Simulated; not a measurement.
# CaFe2O3 (Fe on 67 % of the Ca sites, one arrangement): spectral function in the small cell's zone, part 3 of 4

Aim: the bands of CaFe2O3 (Fe on 67 % of the Ca sites, one arrangement) unfolded onto the small cell's zone, to see what the second element does to them.

DFT, LDA+U, plane-wave PAW, default files, scalar-relativistic (the session's first sound run).

So far, gap on the k-mesh (eV): step 2 (relaxing the atoms) 2.21.

The structure was built from a prototype and need not be the compound's stable phase.

In doubt: warnings of the run leave room for a lower electronic state, so energies may not be the lowest and differences between runs may mislead; on Fe and Co compounds r2SCAN can change the orbital order between nearby geometries, unless the shell is half filled (step 4), which bears on forces and vibrations.

### Step 3. Effective bands (continued)

Maxima picked by a test of local sharpness, so broad peaks and shoulders can be missing; peaks within 0.45 eV of a curve's cut are left out. Valence peaks, by row:

```
photon energy (eV)  binding energy (eV)  height (% of the maximum within 13 eV)  main shell  its share (%)
              21.2                2.682                                     100        O 2p          91.81
              21.2               0.6823                                   47.53        O 2p           81.6
               100                19.48                                   27.36       Ca 3p          77.65
               100                16.63                                   30.91        O 2s          79.28
               100                5.982                                   96.56       Fe 3d          84.68
               100                4.682                                    93.1       Fe 3d          73.16
               100                2.782                                     100        O 2p          58.01
               100               0.7323                                   72.86       Fe 3d          65.26
              1487                19.48                                   274.7       Ca 3p           85.8
              1487                16.63                                   230.5        O 2s           78.8
              1487                5.982                                     100       Fe 3d             87
              1487                4.882                                   96.49       Fe 3d          77.61
              1487               0.7323                                   63.57       Fe 3d          79.59
              9252                19.48                                   381.7       Ca 3p          71.73
              9252                16.68                                   540.9        O 2s          84.84
              9252                4.782                                     100       Fe 4s          57.62
              9252               0.8323                                   29.85       Fe 3d          43.98
```

The intensity has structure finer than the step of the table below, so its rows give means over 1 eV, whole bins alone (the curve runs from -21.8 to 1.44 eV). Peaks (eV: height): Fe L-alpha -6.1: 99.9, -0.8: 58.3; O K -2.7: 99.7; O K, E along x -2.8: 98.8; O K, E along y -2.8: 98.8; O K, E along z -2.7: 102, -0.6: 39.6.

Shapes are the site's partial DOS without matrix elements, which overweights lines from ligand s bands. The intensity by emission energy less the core level's binding energy, zero at the valence-band maximum; means over each step; values in % of the unpolarised maximum:

| emission energy less the core level's binding energy (eV) | Fe L-alpha | O K | O K, E along x | O K, E along y | O K, E along z |
| --- | --- | --- | --- | --- | --- |
| -21 | 0.346 | 0.216 | 0.227 | 0.227 | 0.195 |
| -20 | 0.657 | 0.679 | 0.727 | 0.727 | 0.582 |
| -19 | 0.772 | 0.798 | 0.873 | 0.873 | 0.647 |
| -18 | 1.16 | 0.332 | 0.347 | 0.347 | 0.300 |
| -17 | 2.51 | 0.351 | 0.339 | 0.339 | 0.375 |
| -16 | 2.16 | 0.294 | 0.300 | 0.300 | 0.283 |
| -15 | 0.994 | 0.191 | 0.194 | 0.194 | 0.186 |
| -14 | 0.743 | 0.188 | 0.188 | 0.188 | 0.189 |
| -13 | 0.798 | 0.218 | 0.217 | 0.217 | 0.221 |
| -12 | 0.986 | 0.272 | 0.270 | 0.270 | 0.277 |
| -11 | 1.34 | 0.359 | 0.356 | 0.356 | 0.367 |
| -10 | 2.00 | 0.511 | 0.505 | 0.505 | 0.522 |
| -9 | 3.47 | 0.822 | 0.813 | 0.813 | 0.838 |
| -8 | 8.42 | 1.83 | 1.83 | 1.83 | 1.82 |
| -7 | 41.3 | 9.92 | 9.86 | 9.86 | 10.0 |
| -6 | 94.0 | 22.6 | 21.9 | 21.9 | 23.9 |
| -5 | 86.9 | 32.3 | 32.5 | 32.5 | 32.0 |
| -4 | 71.2 | 48.7 | 46.2 | 46.2 | 53.7 |
| -3 | 54.0 | 84.3 | 82.0 | 82.0 | 88.8 |
| -2 | 37.0 | 67.4 | 69.7 | 69.7 | 62.9 |
| -1 | 49.7 | 39.2 | 42.3 | 42.3 | 32.9 |
| 0 | 24.7 | 20.3 | 21.0 | 21.0 | 18.9 |

Window up to 4.7 eV. Shell moments, by row:

| element | shell | occupied states an atom | centre of occupied part (eV) | rms width of occupied part (eV) | centre up to the window's top (eV) | rms width up to the window's top (eV) |
| --- | --- | --- | --- | --- | --- | --- |
| Fe | 4s | 0.5211 | -8.765 | 6.301 | -6.276 | 7.575 |
| Fe | 4p* | 0.2071 | -3.309 | 2.366 | -1.015 | 3.853 |
| Fe | 3d | 6.301 | -4.343 | 2.514 | -1.699 | 4.363 |
| Ca | 4s | 0.3765 | -10.51 | 6.958 | -7.199 | 8.625 |
| Ca | 3p | 5.858 | -19.09 | 1.063 | -19.09 | 1.063 |
| Ca | 4p | 0.1258 | -3.444 | 1.661 | -3.225 | 2.071 |
| O | 2s | 1.841 | -16.39 | 2.961 | -15.7 | 4.692 |
| O | 2p | 5.28 | -3.182 | 2.126 | -2.994 | 2.395 |
| Ca | 3d* | 0.1913 | -3.017 | 1.454 | -0.7099 | 3.438 |

The spectra weight each projected shell by its atomic cross section (Dirac–Hartree–Slater) and angular factor, for unpolarised light with the analyser at 90° from the beam. Broadening, on top of any smearing of the DOS itself: a Gaussian of 0.6 eV and a Lorentzian of 0.1 eV plus 0.05 times the binding energy (full widths), Fermi edge at 77 K. Curves are cut 10 eV under the photon energy, above any shell that the free atom's threshold puts out of reach, or at the lower edge of the window: 11.2 eV at 21.2 eV, 21.8 eV at 100 eV, 21.8 eV at 1486.7 eV and 21.8 eV at 9251.7 eV. A star in tables and legends marks shells that hold the states left over by the projection (1.4 % of the filled ones), a stand-in for orbitals that the files don't project on. Dipole terms alone, which is rough above 3 keV; no background, satellites or final-state effects.

How the area divides among the shells (%):

```
shell  21.2 eV  100 eV  1486.7 eV  9251.7 eV
Fe 4s      0.1     0.2        2.1       11.6
Fe 3d     16.8    53.3       24.6        4.3
Ca 4s      0.0     0.0        0.4        1.7
Ca 3p      0.0     7.5       36.2       27.8
 O 2s      0.0     9.9       31.8       53.2
 O 2p     81.9    28.7        4.6        1.2
```

The largest force component on a free atom is 0.021 eV/Å, so the atoms are at rest for these settings too.

### Step 4. With r²SCAN

This step: DFT, r2SCAN+U, plane-wave PAW, default files, scalar-relativistic.

The run is repeated with r²SCAN on the same cell, to see how much the levels hang on the functional.

Contents of input.yaml:

```yaml
crystal:
  lattice:
    - [2.218175, -2.218175, -4.43635]
    - [2.218175, 4.43635, 2.218175]
    - [2.218175, -2.218175, 4.43635]
  atoms:
    - { symbol: Fe, position: [0.6629374214, 0.3258748428, 0.0], spin: 3.0 }
    - { symbol: Fe, position: [0.5041242152, 0.0082484304, 0.5], spin: 3.0 }
    - { symbol: Fe, position: [0.8370625786, 0.6741251572, 0.5], spin: 3.0 }
    - { symbol: Fe, position: [-0.0041242152, -0.0082484304, 0.0], spin: 3.0 }
    - { symbol: Ca, position: [0.3355199152, 0.6710398305, 0.0] }
    - { symbol: Ca, position: [0.1644800848, 0.3289601695, 0.5] }
    - { symbol: O, position: [0.75, 0.0, 0.25] }
    - { symbol: O, position: [0.6124677798, 0.6866165727, 0.7382762871] }
    - { symbol: O, position: [0.8875322202, 0.3133834273, 0.7617237129] }
    - { symbol: O, position: [0.074148793, 0.6866165727, 0.2617237129] }
    - { symbol: O, position: [0.425851207, 0.3133834273, 0.2382762871] }
    - { symbol: O, position: [0.25, 0.0, 0.75] }
magnetization:
  spin_polarized: true
kpoints:
  mp_grid: { grid: [6, 6, 4] }
scf:
  occupations: { method: fermi_dirac, width: 0.02 }
  n_extra_bands: 11
hamiltonian:
  xc: r2scan
  pseudopotentials: { kind: paw }
  hubbard: [{ species: Fe, l: d, u_eff: 5.3 }]
output:
  forces: true
  stress: true
  eigenstates:
    kpoints:
      - [0.0, 0.0, 0.0]
      - [-0.05, 0.1, -0.05]
      - [-0.1, 0.2, -0.1]
      - [-0.15, 0.3, -0.15]
      - [-0.2, 0.4, -0.2]
      - [-0.25, 0.5, -0.25]
      # [... 33 more points ...]
      - [-0.375, 0.125, -0.375]
      - [-0.4375, 0.0625, -0.4375]
    e_range: [-7.0, 6.0]
    unfold: { supercell_matrix: [[-2, 0, 1], [1, 0, 1], [0, 2, -1]] }
```

Launch:

```console
dft run input.yaml --threads 4 --pin off --max-ram 12288MiB --backend cpu --events-out ev --progress --plain --runs-dir out
```

Numbers of over 12 decimals in the logs are rounded to 6 here.

Output:

```text
[...]
Crystal: 12 atoms, lattice volume = 130.969 Å³
Basis set: ecut = 500 eV, 3325 PW (Γ), exchange–correlation on 160×160×160 points (64 copies of the dense FFT grid, shifted against one another)
Bands: 71, of which v1, the nominal top of the filled ones, is band 60 counted from 1 (59 counted from 0)
Symmetry: 4 space group operations
[...]
k-points: 47 of 144
[...]
Starting moments: Σ|m| = 12 μB on 4 of 12 sites
[...]
SCF iter   1: F=—  HF=-24992.676537 eV  |F-HF|=—  |Δ(HF+E_count)|=         —  Δρ=1.16e-1 (↑1.16e-1 ↓6.60e-2)  dr2=1.66e1  dr2_τ=1.43e-1  dr2_m=6.19e0  M=16.000 μB ∫|m|=16.039 μB  β_m=1.00  ethr=3.10e-3  ⟨swp⟩=7.2  Hψ=28254  notcnv=0
[...]
SCF iter  30: F=-25001.483225 eV  HF=-25001.483225 eV  |F-HF|=2.48e-8  |Δ(HF+E_count)|=   5.63e-7  Δρ=3.88e-6 (↑3.03e-6 ↓3.88e-6)  dr2=1.80e-8  dr2_τ=5.07e-10  dr2_m=1.06e-9  M=16.000 μB ∫|m|=16.025 μB  ethr=6.87e-11  ⟨swp⟩=5.6  Hψ=28786  notcnv=0
SCF 1 converged in 30 iterations: F = -25001.483225 eV  dr2 = 1.80e-8
[...]
Symmetry: 2 space group operations
k-points: 47 of 144 (time reversal used)
[...]
SCF iter   4: F=-25001.483225 eV  HF=-25001.483225 eV  |F-HF|=4.90e-9  |Δ(HF+E_count)|=   3.50e-5  Δρ=1.32e-6 (↑1.32e-6 ↓1.11e-6)  dr2=5.18e-9  dr2_τ=1.81e-10  dr2_m=1.91e-10  M=16.000 μB ∫|m|=16.025 μB  ethr=8.33e-11  ⟨swp⟩=2.0  Hψ=17660  notcnv=0
SCF 2 converged in 4 iterations: F = -25001.483225 eV  dr2 = 5.18e-9
[...]
this state was not tested for a lower state beside it, because the mixer in use, unlike msr1, does not test its closes by its own steps (another_mixer; see scf.mixing.algorithm and scf.lower_state_search)
[...]
SCF converged after 30 iterations
Magnetization: 16.0000 μB (68.0000 up, 52.0000 down)
Absolute magnetization: 16.0255 μB (∫|ρ↑−ρ↓|, with the PAW one-centre terms)
[...]
Per-site moments (μB) at R_I (Å): [(3.487976, 0.858877), (3.509406, 0.871910), (3.487976, 0.858877), (3.509406, 0.871910), (0.000469004, 0.909015), (0.000469004, 0.909015), (0.095599, 0.904818), (0.115801, 0.858877), (0.115801, 0.858877), (0.115801, 0.858877), (0.115801, 0.858877), (0.095599, 0.904818)]
Free energy (F): -25001.483225 eV
[...]
Internal energy: -25001.483225 eV  (E = F + TS)
E sigma→0 (E₀):  -25001.483225 eV
Fermi energy:    12.873439 eV
[...]
--- Forces (eV/Å), atoms counted from 1 ---
  atom   1  Fe     0.06225061     0.06225061     0.00000000
  atom   2  Fe    -0.06124453    -0.06124453     0.00000000
  atom   3  Fe    -0.06225061    -0.06225061     0.00000000
  atom   4  Fe     0.06124453     0.06124453    -0.00000000
  atom   5  Ca    -0.10965730    -0.10965730     0.00000000
  atom   6  Ca     0.10965730     0.10965730     0.00000000
  atom   7  O     -0.00000000     0.00000000     0.00000000
  atom   8  O     -0.09336444    -0.02424962     0.10504730
  atom   9  O      0.09336444     0.02424962    -0.10504730
  atom  10  O     -0.02424962    -0.09336444    -0.10504730
  atom  11  O      0.02424962     0.09336444     0.10504730
  atom  12  O     -0.00000000     0.00000000     0.00000000
  max |Σ_I F_I| component: 2.78e-17 eV/Å
--- Stress (GPa, compression-positive) ---
       10.271908      -0.496950       0.165848
       -0.496950      10.271908      -0.165848
        0.165548      -0.165548       5.568042
  P = ⅓ Tr σ = 8.7040 GPa (87.040 kbar)
--- Band table (eV; the first three rows and the last of 94) ---
  k-point 0 ↑: bands = [... 56 lower, 8.9808, 9.1498, 9.3068, 9.6436, 9.7770, 9.8524, 10.0102, 10.0800, ... 7 higher]
  k-point 1 ↑: bands = [... 56 lower, 8.8396, 8.9436, 9.2784, 9.4748, 9.5683, 9.7411, 9.9820, 10.2870, ... 7 higher]
  k-point 2 ↑: bands = [... 56 lower, 8.5681, 8.5681, 9.4575, 9.4575, 9.5894, 9.5894, 10.4591, 10.4591, ... 7 higher]
  k-point 46 ↓: bands = [... 56 lower, 16.4767, 16.5477, 16.5651, 16.8575, 16.9218, 16.9802, 17.3190, 17.4505, ... 7 higher]
Occupation matrices written to <dir>
```

It took 2.4 min on 4 threads of Intel Xeon Platinum 8559C (Emerald Rapids), shared host; peak memory 3.6 GiB; 9 min of CPU time.

Numbers from this step:

* free energy: -25001.4832 eV
* Fermi energy: 12.87 eV
* absolute magnetization: 16.03 μB
* pressure: 8.704 GPa
* gap on the k-mesh: 2.909 eV

A(k,E), total, spin up over k along the path and E. Zero: valence-band maximum.

Values in eV⁻¹, 12 rows by 16 columns, each cell a mean:
```
0.27 0.18 0.13 0.10 0.09 0.11 0.12 0.22 0.18 0.26 0.14 0.15 0.10 0.08 0.09 0.10
0.20 0.47 0.46 0.39 0.32 0.11 0.10 0.41 0.17 0.21 0.48 0.35 0.17 0.09 0.17 0.36
0.06 0.35 0.04 0.04 0.03 0.01 0.02 0.09 0.28 0.06 0.32 0.03 0.02 0.02 0.02 0.03
0.41 0.12 0.02 0.02 0.01 0.02 0.02 0.02 0.39 0.41 0.15 0.02 0.01 0.01 0.01 0.01
0.32 0.03 0.02 0.01 0.01 0.02 0.02 0.02 0.11 0.32 0.03 0.02 0.02 0.01 0.01 0.01
0.05 0.03 0.02 0.02 0.02 0.02 0.03 0.03 0.04 0.05 0.04 0.04 0.04 0.02 0.02 0.02
0.08 0.07 0.05 0.04 0.05 0.07 0.18 0.21 0.09 0.08 0.12 0.32 0.31 0.10 0.07 0.05
0.43 0.44 0.25 0.15 0.21 0.42 0.55 0.60 0.58 0.46 0.92 0.89 0.87 0.56 0.38 0.21
1.84 1.42 1.08 0.65 0.64 0.65 0.64 0.94 1.45 1.77 0.78 0.46 0.46 0.66 0.47 0.55
0.66 0.77 0.98 1.30 1.09 0.76 0.72 0.58 0.69 0.70 0.68 0.54 0.57 0.81 1.07 1.24
0.55 0.67 0.92 1.09 1.08 0.98 0.65 0.60 0.63 0.55 0.70 0.54 0.47 0.68 0.95 1.04
0.90 0.69 0.60 1.02 1.10 0.98 0.91 0.83 0.83 0.89 0.69 0.52 0.49 0.72 0.94 1.17
```
Columns: k along the path (Å⁻¹) from 0 to 6.36 (not evenly spaced); rows upwards: E (eV) from -5.23 to 7.17.

Peaks of A(k,E) at the labelled points: for each region the eleven nearest the zero at most, each over 6 % of that point's highest, and the highest may be left out; weight and spread sum the levels within three half widths or 0.3 eV, so near peaks share levels. Peaks of the spectral function, the first 40 of 53 rows:

| point | weight on | E (eV) | A (1/eV) | weight near the peak | rms spread of levels (eV) |
| --- | --- | --- | --- | --- | --- |
| Γ | total | -4.69 | 1.416 | 1.321 | 0.284 |
| Γ | total | -4.21 | 0.873 | 1.455 | 0.424 |
| Γ | total | -3.67 | 0.885 | 0.856 | 0.335 |
| Γ | total | -1.41 | 6.976 | 5.422 | 0.144 |
| Γ | total | 2.91 | 1.537 | 0.843 | 0 |
| Γ | total | 3.53 | 1.564 | 0.827 | 0 |
| Γ | total | 4.69 | 2.418 | 1.678 | 0.121 |
| Γ | total | 5.45 | 2.251 | 1.636 | 0.225 |
| Γ | total | 6.31 | 1.394 | 1.168 | 0.237 |
| X | total | -4.37 | 2.799 | 2.872 | 0.28 |
| X | total | -3.45 | 1.196 | 1.06 | 0.351 |
| X | total | -2.59 | 3.338 | 3.672 | 0.283 |
| X | total | -2.17 | 2.786 | 3.71 | 0.314 |
| X | total | 3.65 | 1.111 | 0.659 | 0 |
| X | total | 5.09 | 1.12 | 1.053 | 0.285 |
| X | total | 5.71 | 1.787 | 1.74 | 0.272 |
| X | total | 6.73 | 1.119 | 1.174 | 0.338 |
| U | total | -5.13 | 1.025 | 0.987 | 0.294 |
| U | total | -4.03 | 2.643 | 3.081 | 0.32 |
| U | total | -3.65 | 2.444 | 3.191 | 0.318 |
| U | total | -2.45 | 1.96 | 2.006 | 0.255 |
| U | total | -1.19 | 1.105 | 1.108 | 0.268 |
| U | total | -0.89 | 1.19 | 1.217 | 0.279 |
| U | total | 4.53 | 1.204 | 0.815 | 0.161 |
| U | total | 5.29 | 1.309 | 1.082 | 0.244 |
| U | total | 6.09 | 1.375 | 1.339 | 0.297 |
| U | total | 7.09 | 0.748 | 0.683 | 0.236 |
| K | total | -4.89 | 1.621 | 2.074 | 0.36 |
| K | total | -4.05 | 2.51 | 2.704 | 0.315 |
| K | total | -3.49 | 2.13 | 2.569 | 0.315 |
| K | total | -2.35 | 2.371 | 1.719 | 0.17 |
| K | total | -1.63 | 1.153 | 1.055 | 0.34 |
| K | total | -1.23 | 1.048 | 1.301 | 0.342 |
| K | total | -0.75 | 1.2 | 1.197 | 0.265 |
| K | total | 3.81 | 0.177 | 0.058 | 0 |
| K | total | 4.65 | 0.621 | 0.404 | 0.185 |
| K | total | 5.39 | 1.497 | 1.356 | 0.243 |
| K | total | 6.35 | 1.173 | 1.457 | 0.386 |
| L | total | -3.51 | 1.013 | 0.926 | 0.31 |
| L | total | -2.87 | 2.782 | 2.609 | 0.217 |

Edge weights, by row:

| state (among the solved points) | E (eV) | k1 | k2 | k3 | weight |
| --- | --- | --- | --- | --- | --- |
| valence top | 0.019 | 0.4833 | 0.8333 | 0.8167 | 0.39 |
| valence top | 0.019 | 0.15 | 0.5 | 0.15 | 0.352 |
| valence top | 0.019 | 0.8167 | 0.1667 | 0.4833 | 0.122 |
| valence top | 0.019 | 0.8167 | 0.6667 | 0.4833 | 0.089 |
| conduction bottom | 2.909 | 0 | 0 | 0 | 0.843 |
| conduction bottom | 2.909 | 0.3333 | 0.8333 | 0.6667 | 0.05 |
| conduction bottom | 2.909 | 0.6667 | 0.1667 | 0.3333 | 0.05 |
| conduction bottom | 2.909 | 0.6667 | 0.6667 | 0.3333 | 0.025 |

Levels are drawn here with a half width of 0.2 eV, so heights of A(k,E) don't compare between steps with other widths.

Side by side:

```
              quantity  this run  base run  difference
gap on the k-mesh (eV)    2.9087    2.2085       0.700
```

One result that differs is the gap on the k-mesh, 2.91 eV against 2.21 eV.

At this level the gap is 2.91 eV on the k-mesh of the self-consistent run, which can miss the band edges. The cell carries a net spin moment of 16.00 μB and an absolute one of 16.03 μB. The largest force, 0.16 eV/Å, shows that the atoms would still move at this level, mesh and basis. At 8.7 GPa the cell is away from the equilibrium volume of this level: left free, it would expand.

[end of part 3 of 4]

[Logs are printed without paths, hosts, clocks, repeated set-up lines and the standing remarks that a program may print on its own settings, such as how far it seeks lower states.]

[Hosts, paths, dates, database ids (printed as entryN), source tags and the programs' standing remarks are cut or masked in the printed files.]

[Maps of the electrostatic potential energy from the program leave out the sawtooth potential of an applied field or a dipole correction, so their vacuum need not be flat; work functions include it.]
